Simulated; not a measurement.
# Simulated STM of 2 layers of NaCl on Au(100)

Wanted: filled- and empty-state images of 2 layers of NaCl on Au(100).

Main program and level: unnamed code; plane-wave DFT, PBE-D3(BJ), built-in PAW, in the first sound run; inputs show where later runs differ.

Most raw output is cut from this account.

### Step 1. The structure

The cell holds 12 atoms: 8 Au, 2 Cl and 2 Na. Cell: a = 3.988 Å, b = 3.988 Å, c = 28.540 Å, α = 90.0°, β = 90.0°, γ = 90.0°. Vacuum lies along c.

### Step 2. Relaxing the slab

The structure is relaxed first, because levels and dipoles at a surface follow the positions of the outer atoms.

File input.yaml:

```yaml
crystal:
  lattice:
    - [3.98808225, 0.0, 0.0]
    - [0.0, 3.98808225, 0.0]
    - [0.0, 0.0, 28.54]
  atoms:
    - { symbol: Au, position: [0.0, 0.5, 0.2978276104] }
    - { symbol: Au, position: [0.5, 0.0, 0.2978276104] }
    - { symbol: Au, position: [0.0, 0.0, 0.3693062369] }
    - { symbol: Au, position: [0.5, 0.5, 0.3693062369] }
    - { symbol: Au, position: [0.0, 0.5, 0.4407848633] }
    - { symbol: Au, position: [0.5, 0.0, 0.4407848633] }
    - { symbol: Au, position: [0.0, 0.0, 0.5122634898] }
    - { symbol: Au, position: [0.5, 0.5, 0.5122634898] }
    - { symbol: Cl, position: [0.5, 0.5, 0.6033637001] }
    - { symbol: Na, position: [0.0, 0.0, 0.6033637001] }
    - { symbol: Cl, position: [0.0, 0.0, 0.7021723896] }
    - { symbol: Na, position: [0.5, 0.5, 0.7021723896] }
kpoints:
  mp_grid: { grid: [7, 7, 1] }
hamiltonian:
  xc: pbe
  dispersion: d3bj
scf:
  occupations: { method: fermi_dirac, width: 0.1 }
  convergence: { dr2_threshold: 1.0e-08 }
efield:
  axis: 3
  dipole_correction: true
  ramp_position: 0.97
  ramp_width: 0.06
relax:
  f_tol: 0.015
  max_steps: 90
  constraints: [{ sites: [0, 1, 2, 3] }]
output:
  write_potential: true
  write_density: true
  volumetric_format: npy
```

Run with:

```sh
dft run input.yaml --threads 4 --pin off --max-ram 6144MiB --backend cpu --events-out ev --progress --plain --runs-dir out
```

It took 1.8 min on 4 threads of Arm Neoverse V1, shared host; peak memory 1.4 GiB; 6.9 min of CPU time.

Step by step:

```
step  energy less that of the first step (eV)  largest force component (eV/Å)
   1                                   0.0000                          0.9215
   2                                  -0.2223                          0.4070
   3                                  -0.3411                          0.1729
   4                                  -0.4063                          0.0781
   5                                  -0.4276                          0.0328
   6                                  -0.4282                          0.0279
   7                                  -0.4285                          0.0012
```

The run keeps the 8 symmetry operations that it works with, so distortions that break them were not tested.

The atoms that moved most (Å):

```
atom     dx     dy     dz  length
Cl11  0.000  0.000  0.677   0.677
Na10  0.000  0.000  0.677   0.677
 Cl9  0.000  0.000  0.656   0.656
Na12  0.000  0.000  0.576   0.576
 Au8  0.000  0.000  0.283   0.283
 Au7  0.000  0.000  0.189   0.189
 Au5  0.000  0.000  0.116   0.116
 Au6  0.000  0.000  0.116   0.116
```

This step gave:

* energy at zero smearing: -110336.6350 eV
* work function, upper face: 4.225 eV
* work function, lower face: 5.140 eV
* dipole along the normal: 0.08041 e·Å
* step between the vacuum levels: -0.9149 eV

The relaxation took 7 steps and lowered the energy by 0.43 eV; the largest force on the free atoms ends at 0.0012 eV/Å.

The work function of the upper face is 4.23 eV.

### Step 3. Band densities for the images

This step: plane-wave DFT, PBE-D3(BJ), built-in PAW; Tersoff-Hamann images.

In the Tersoff-Hamann model the current follows the density of the states between the Fermi level and the bias, at the tip's place. That density is a faint tail, so the mesh is dense, empty bands are added and converged tightly, and narrow windows give the spectrum.

File input.yaml:

```yaml
crystal:
  lattice:
    - [3.98808225, 0.0, 0.0]
    - [0.0, 3.98808225, 0.0]
    - [0.0, 0.0, 28.54]
  atoms:
    - { symbol: Au, position: [0.0, 0.5, 0.2978276104] }
    - { symbol: Au, position: [0.5, 0.0, 0.2978276104] }
    - { symbol: Au, position: [0.0, 0.0, 0.3693062369] }
    - { symbol: Au, position: [0.5, 0.5, 0.3693062369] }
    - { symbol: Au, position: [0.0, 0.5, 0.4448597857] }
    - { symbol: Au, position: [0.5, 0.0, 0.4448597857] }
    - { symbol: Au, position: [0.0, 0.0, 0.5188966253] }
    - { symbol: Au, position: [0.5, 0.5, 0.52219187] }
    - { symbol: Cl, position: [0.5, 0.5, 0.6263373643] }
    - { symbol: Na, position: [0.0, 0.0, 0.6270902952] }
    - { symbol: Cl, position: [0.0, 0.0, 0.7258998627] }
    - { symbol: Na, position: [0.5, 0.5, 0.7223680235] }
kpoints:
  mp_grid: { grid: [16, 16, 1] }
hamiltonian:
  xc: pbe
  dispersion: d3bj
scf:
  occupations: { method: fermi_dirac, width: 0.05 }
  convergence: { dr2_threshold: 1.0e-09 }
  n_extra_bands: 25
efield:
  axis: 3
  dipole_correction: true
  ramp_position: 0.97
  ramp_width: 0.06
output:
  band_densities:
    - { e_range: [-0.2, 0] }
    - { e_range: [-0.7, 0] }
    - { e_range: [-1.5, 0] }
    - { e_range: [0, 0.2] }
    - { e_range: [0, 0.7] }
    - { e_range: [0, 1.5] }
    - { e_range: [-2.0, -1.8] }
    - { e_range: [-1.8, -1.6] }
    - { e_range: [-1.6, -1.4] }
    - { e_range: [-1.4, -1.2] }
    - { e_range: [-1.2, -1.0] }
    - { e_range: [-1.0, -0.8] }
    - { e_range: [-0.8, -0.6] }
    - { e_range: [-0.6, -0.4] }
    - { e_range: [-0.4, -0.2] }
    - { e_range: [0.2, 0.4] }
    - { e_range: [0.4, 0.6] }
    - { e_range: [0.6, 0.8] }
    - { e_range: [0.8, 1.0] }
    - { e_range: [1.0, 1.2] }
    - { e_range: [1.2, 1.4] }
    - { e_range: [1.4, 1.6] }
    - { e_range: [1.6, 1.8] }
    - { e_range: [1.8, 2.0] }
  band_residual_tolerance: 0.0001
  dos: { projected: true, e_range: [-5, 4] }
  write_potential: true
  write_density: true
  volumetric_format: npy
```

It took 1.9 min on 4 threads; peak memory 2.9 GiB.

This step gave:

```yaml
energy_at_zero_smearing: -110336.5996 eV
work_function_upper_face: 4.193 eV
work_function_lower_face: 5.107 eV
dipole_along_the_normal: 0.08026 e·Å
decay_constant_at_minus_0p2_v: 1.038 Å⁻¹
decay_constant_at_minus_0p7_v: 1.051 Å⁻¹
decay_constant_at_minus_1p5_v: 1.084 Å⁻¹
decay_constant_at_plus_0p2_v: 1.036 Å⁻¹
decay_constant_at_plus_0p7_v: 1.034 Å⁻¹
decay_constant_at_plus_1p5_v: 0.8680 Å⁻¹
step_between_the_vacuum_levels: -0.9132 eV
```

Tip height over the top atom over a1 and a2. Constant current at the density 2.930e-08 e/Å^3, sample bias +0.2 V.

Ten even steps from '_' (3.89 Å) to '@' (4.10 Å):
```
@@@@@@@@@@%%####**++++============++++**####%%@@@@@@@@
@@@@@@@@%%%%####**++++============++++**####%%%%@@@@@@
@@@@@@%%%%%%##****++======----======++****##%%%%%%@@@@
@@@@%%%%%%####**++++====--------====++++**####%%%%%%@@
%%%%%%%%####**++++====------------====++++**####%%%%%%
##########**++++====----::::::::----====++++**########
######****++++====----::::::::::::----====++++****####
********++++====----::::........::::----====++++******
++++++++++====----::::............::::----====++++++++
++++++======----::::....________....::::----======++++
==========----::::....____________....::::----========
========----::::....________________....::::----======
======------::::....________________....::::------====
======------::::....________________....::::------====
========----::::....________________....::::----======
==========----::::....____________....::::----========
++++++======----::::....________....::::----======++++
++++++++++====----::::............::::----====++++++++
********++++====----::::........::::----====++++******
######****++++====----::::::::::::----====++++****####
##########**++++====----::::::::----====++++**########
%%%%%%%%####**++++====------------====++++**####%%%%%%
@@@@%%%%%%####**++++====--------====++++**####%%%%%%@@
@@@@@@%%%%%%##****++======----======++****##%%%%%%@@@@
@@@@@@@@%%%%####**++++============++++**####%%%%@@@@@@
@@@@@@@@@@%%####**++++============++++**####%%@@@@@@@@
@@@@@@@@@@%%####**++++============++++**####%%@@@@@@@@
```
Columns: a1 from 0 to 0.963; rows upwards: a2 from 0 to 0.963.

Tip height over the top atom over a1 and a2. Constant current at the density 8.780e-06 e/Å^3, sample bias +1.5 V.

Ten even steps from '_' (2.40 Å) to '@' (2.68 Å):
```
@@@@@@@@%%##**++==--::....____....::--==++**##%%@@@@@@
@@@@@@%%%%##**++==--::..________..::--==++**##%%%%@@@@
@@@@%%%%####**++==--::..________..::--==++**####%%%%@@
%%%%%%####**++++==--::..________..::--==++++**####%%%%
########****++==--::::..________..::::--==++****######
##******++++==----::....________....::----==++++******
**++++++++==----::::..____________..::::----==++++++++
==========----::::....____________....::::----========
----------::::::....________________....::::::--------
::::::::::::......____________________......::::::::::
..............____________________________............
....________________________________________________..
______________________________________________________
______________________________________________________
....________________________________________________..
..............____________________________............
::::::::::::......____________________......::::::::::
----------::::::....________________....::::::--------
==========----::::....____________....::::----========
**++++++++==----::::..____________..::::----==++++++++
##******++++==----::....________....::----==++++******
########****++==--::::..________..::::--==++****######
%%%%%%####**++++==--::..________..::--==++++**####%%%%
@@@@%%%%####**++==--::..________..::--==++**####%%%%@@
@@@@@@%%%%##**++==--::..________..::--==++**##%%%%@@@@
@@@@@@@@%%##**++==--::....____....::--==++**##%%@@@@@@
@@@@@@@@%%####**==--::....____....::--==**####%%@@@@@@
```
Columns: a1 from 0 to 0.963; rows upwards: a2 from 0 to 0.963.

Tip height over the top atom over a1 and a2. Constant current at the density 3.284e-06 e/Å^3, sample bias -0.7 V.

Values in Å, 12 rows by 16 columns, each cell a mean:
```
2.70 2.69 2.66 2.62 2.57 2.52 2.46 2.42 2.41 2.43 2.48 2.54 2.59 2.64 2.68 2.70
2.67 2.66 2.63 2.59 2.54 2.49 2.44 2.40 2.39 2.41 2.46 2.51 2.57 2.61 2.64 2.66
2.61 2.60 2.58 2.54 2.50 2.45 2.41 2.38 2.37 2.39 2.43 2.47 2.52 2.56 2.59 2.61
2.54 2.53 2.51 2.48 2.44 2.41 2.37 2.35 2.35 2.36 2.39 2.42 2.46 2.49 2.52 2.53
2.46 2.45 2.44 2.42 2.39 2.37 2.34 2.33 2.33 2.34 2.35 2.38 2.40 2.43 2.44 2.46
2.41 2.41 2.40 2.38 2.36 2.35 2.33 2.32 2.32 2.32 2.34 2.35 2.37 2.39 2.40 2.41
2.43 2.42 2.41 2.39 2.37 2.35 2.33 2.32 2.32 2.33 2.34 2.36 2.38 2.40 2.42 2.43
2.49 2.48 2.47 2.44 2.41 2.38 2.36 2.34 2.34 2.34 2.37 2.39 2.42 2.45 2.47 2.49
2.57 2.56 2.54 2.51 2.47 2.43 2.39 2.36 2.36 2.37 2.41 2.44 2.49 2.52 2.55 2.57
2.64 2.63 2.61 2.57 2.52 2.47 2.42 2.39 2.38 2.40 2.44 2.49 2.54 2.59 2.62 2.63
2.69 2.67 2.65 2.61 2.56 2.51 2.45 2.41 2.40 2.42 2.47 2.53 2.58 2.63 2.66 2.68
2.71 2.70 2.67 2.63 2.58 2.52 2.46 2.42 2.41 2.44 2.49 2.54 2.60 2.65 2.68 2.70
```
Columns: a1 from 0 to 0.963; rows upwards: a2 from 0 to 0.963.

Tip height over the top atom over a1 and a2. Constant current at the density 4.388e-06 e/Å^3, sample bias -1.5 V.

Ten even steps from '0' (2.19 Å) to '9' (2.76 Å):
```
999998776543322334567789999
999988776543322334567788999
999988766543322334566788999
998887765443222234456778889
888877665433222233456677888
877776654432211223445667777
777666544322111122344566677
666655443221111112234455666
555544432211000011223444555
444443322110000001122334444
433333221100000000112233333
333322211000000000011222333
222222111000000000011122222
222222111000000000011122222
333322211000000000011222333
433333221100000000112233333
444443322110000001122334444
555544432211000011223444555
666655443221111112234455666
777666544322111122344566677
877776654432211223445667777
888877665433222233456677888
998887765443222234456778889
999988766543322334566788999
999988776543322334567788999
999998776543322334567789999
999998876544322344567889999
```
Columns: a1 from 0 to 0.963; rows upwards: a2 from 0 to 0.963.

Density over a1 and a2. Constant height 4 Å over the top atom, sample bias +1.5 V.

Values in units of 1e-7 e/Å³, 12 rows by 16 columns, each cell a mean:
```
7.9 7.9 7.8 7.6 7.5 7.3 7.2 7.1 7.1 7.1 7.2 7.4 7.6 7.7 7.8 7.9
7.8 7.8 7.7 7.5 7.4 7.3 7.1 7.1 7.0 7.1 7.2 7.3 7.5 7.6 7.7 7.8
7.6 7.6 7.5 7.4 7.2 7.1 7.0 7.0 6.9 7.0 7.1 7.2 7.3 7.4 7.5 7.6
7.4 7.4 7.3 7.2 7.1 7.0 6.9 6.8 6.8 6.9 6.9 7.0 7.1 7.2 7.3 7.4
7.2 7.2 7.1 7.0 7.0 6.9 6.8 6.8 6.7 6.8 6.8 6.9 7.0 7.1 7.1 7.2
7.1 7.1 7.0 7.0 6.9 6.8 6.8 6.7 6.7 6.7 6.8 6.8 6.9 7.0 7.1 7.1
7.1 7.1 7.1 7.0 6.9 6.8 6.8 6.7 6.7 6.7 6.8 6.9 6.9 7.0 7.1 7.1
7.3 7.2 7.2 7.1 7.0 6.9 6.8 6.8 6.8 6.8 6.9 7.0 7.0 7.1 7.2 7.3
7.5 7.5 7.4 7.3 7.2 7.1 7.0 6.9 6.9 6.9 7.0 7.1 7.2 7.3 7.4 7.5
7.7 7.7 7.6 7.5 7.3 7.2 7.1 7.0 7.0 7.0 7.1 7.2 7.4 7.5 7.6 7.7
7.9 7.8 7.7 7.6 7.4 7.3 7.2 7.1 7.1 7.1 7.2 7.3 7.5 7.7 7.8 7.8
7.9 7.9 7.8 7.7 7.5 7.3 7.2 7.1 7.1 7.2 7.3 7.4 7.6 7.7 7.9 7.9
```
Columns: a1 from 0 to 0.963; rows upwards: a2 from 0 to 0.963.

Table of local density of states 4 A over the top atom by energy, zero at the Fermi level; values in e/(Å³ eV):

```
energy (eV)  mean over the cell  over Cl (atom 11)  over Na (atom 12)
      -1.90              5.9e-8             1.2e-7             1.7e-8
      -1.70              1.9e-7             2.6e-7             1.4e-7
      -1.50              1.3e-7             2.1e-7             7.0e-8
      -1.30              5.9e-8             1.1e-7             2.6e-8
      -1.10              2.0e-8             4.7e-8             1.7e-9
      -0.90              3.4e-9             8.5e-9            7.9e-10
      -0.70              7.1e-9             7.2e-9             6.5e-9
      -0.50              6.2e-8             7.8e-8             5.1e-8
      -0.30              3.6e-7             4.1e-7             3.2e-7
      -0.10              3.7e-7             4.4e-7             3.2e-7
       0.10              1.5e-7             1.8e-7             1.2e-7
       0.30              2.4e-7             3.0e-7             1.9e-7
       0.50              8.0e-8             1.1e-7             5.4e-8
       0.70              6.9e-8             1.0e-7             4.8e-8
       0.90              7.5e-8             1.1e-7             4.8e-8
       1.10              1.6e-6             1.7e-6             1.6e-6
       1.30              1.3e-6             1.4e-6             1.3e-6
       1.50              1.3e-6             1.4e-6             1.3e-6
       1.70              2.7e-6             2.8e-6             2.6e-6
       1.90              1.6e-6             1.7e-6             1.5e-6
```

States from -1.5 to 0 eV. Planar mean of the window's density against height over the top atom:

```
height over the top atom (Å)  planar mean of the window's density (e/Å³)
                        1.50                                      3.7e-5
                        1.75                                      2.1e-5
                        2.00                                      1.3e-5
                        2.25                                      7.4e-6
                        2.50                                      4.4e-6
                        2.75                                      2.6e-6
                        3.00                                      1.5e-6
                        3.25                                      9.0e-7
                        3.50                                      5.3e-7
                        3.75                                      3.1e-7
                        4.00                                      1.8e-7
                        4.25                                      1.0e-7
                        4.50                                      6.0e-8
                        4.75                                      3.5e-8
                        5.00                                      2.0e-8
                        5.25                                      1.1e-8
                        5.50                                      6.6e-9
                        5.75                                      3.7e-9
                        6.00                                      2.1e-9
                        6.25                                      1.1e-9
                        6.50                                     5.6e-10
```

Projected DOS per atom over height of the atomic layer and energy from the Fermi level. Layers: Au2 Au2 Au2 Au2 NaCl NaCl from below.

Values in states/eV, 22 rows by 6 columns, each cell a mean:
```
0.16 0.11 0.11 0.12 0.05 0.21
0.22 0.15 0.13 0.19 0.06 0.21
0.33 0.25 0.24 0.27 0.05 0.12
0.17 0.20 0.21 0.22 0.06 0.01
0.18 0.23 0.23 0.18 0.06 0.00
0.17 0.21 0.20 0.17 0.04 0.00
0.17 0.20 0.20 0.16 0.04 0.00
0.21 0.22 0.23 0.19 0.03 0.00
0.23 0.25 0.24 0.23 0.04 0.00
0.24 0.22 0.21 0.24 0.05 0.00
0.28 0.25 0.25 0.28 0.04 0.00
0.24 0.22 0.22 0.25 0.03 0.00
0.44 0.27 0.27 0.46 0.06 0.00
0.71 0.61 0.63 0.65 0.09 0.01
2.43 2.44 2.30 2.21 0.23 0.02
3.06 2.14 2.00 3.10 0.42 0.18
2.73 1.68 1.77 2.51 1.26 3.37
2.36 1.43 1.79 2.58 1.48 2.04
2.72 1.34 1.90 2.49 1.10 0.90
2.38 2.05 2.13 2.52 1.81 0.69
1.96 2.09 1.78 2.16 0.67 0.09
1.64 1.94 2.35 2.16 0.07 0.00
```
Columns: height of the atomic layer (Å) from 8.5 to 20.7 (not evenly spaced); rows upwards: energy from the Fermi level (eV) from -4.97 to 3.92.

Band density in the ca plane at fractional y = 0.000, with atoms of Au and Na and Cl within 0.2 Å of it.

Values in units of 1e-2 Å⁻³, 6 rows by 16 columns, each cell a mean:
```
0.8 0.6 0.3 0.2 0.4 0.8 0.5 0.1 0.0 0.0 0.0 0.0 0.0 0.0 0.0 0.0
0.2 0.2 0.3 0.4 0.2 0.4 0.2 0.0 0.0 0.0 0.0 0.0 0.0 0.0 0.0 0.0
0.1 0.3 1.2 1.1 0.2 0.2 0.1 0.0 0.0 0.0 0.0 0.0 0.0 0.0 0.0 0.0
0.1 0.2 0.9 0.9 0.2 0.3 0.2 0.0 0.0 0.0 0.0 0.0 0.0 0.0 0.0 0.0
0.3 0.3 0.3 0.3 0.2 0.5 0.3 0.0 0.0 0.0 0.0 0.0 0.0 0.0 0.0 0.0
1.1 0.8 0.3 0.1 0.6 1.1 0.6 0.1 0.0 0.0 0.0 0.0 0.0 0.0 0.0 0.0
```
Columns run along c (16.0 Å, from fractional 0.35 to 0.91 of the cell), rows up along a (4.0 Å). Atoms in or near the plane, at fractional coordinates: Au at (0.37, 0.00), Au at (0.44, 0.50), Au at (0.52, 0.00), Na at (0.63, 0.00), Cl at (0.73, 0.00).

Band density in the ca plane at fractional y = 0.000, with atoms of Au and Na and Cl within 0.2 Å of it.

Ten steps, logarithmic in the rise over the least value, from '0' (0.000 Å⁻³) to '9' (0.075 Å⁻³), each cell a mean:
```
78986554433478867654211000001100000000000000
56765544444356666643200000000000000000000000
45554455665445565532100000000000000000000000
34444578876444554432000000000000000000000000
33345679987444444321000000000000000000000000
33445679986444444321000000000000000000000000
44444567765445555432100000000000000000000000
55655545554446666543100000000000000000000000
67876554443357767653200000001100000000000000
79987654432589977654222100001100000000000000
```
Columns run along c (16.0 Å, from fractional 0.35 to 0.91 of the cell), rows up along a (4.0 Å). Atoms in or near the plane, at fractional coordinates: Au at (0.37, 0.00), Au at (0.44, 0.50), Au at (0.52, 0.00), Na at (0.63, 0.00), Cl at (0.73, 0.00).

(Part 1 of 2 ends here.)

[Logs are printed without paths, hosts, clocks, repeated set-up lines and the standing remarks that a program may print on its own settings, such as how far it seeks lower states.]

[Hosts, paths, dates, database ids (printed as entryN), source tags and the programs' standing remarks are cut or masked in the printed files.]
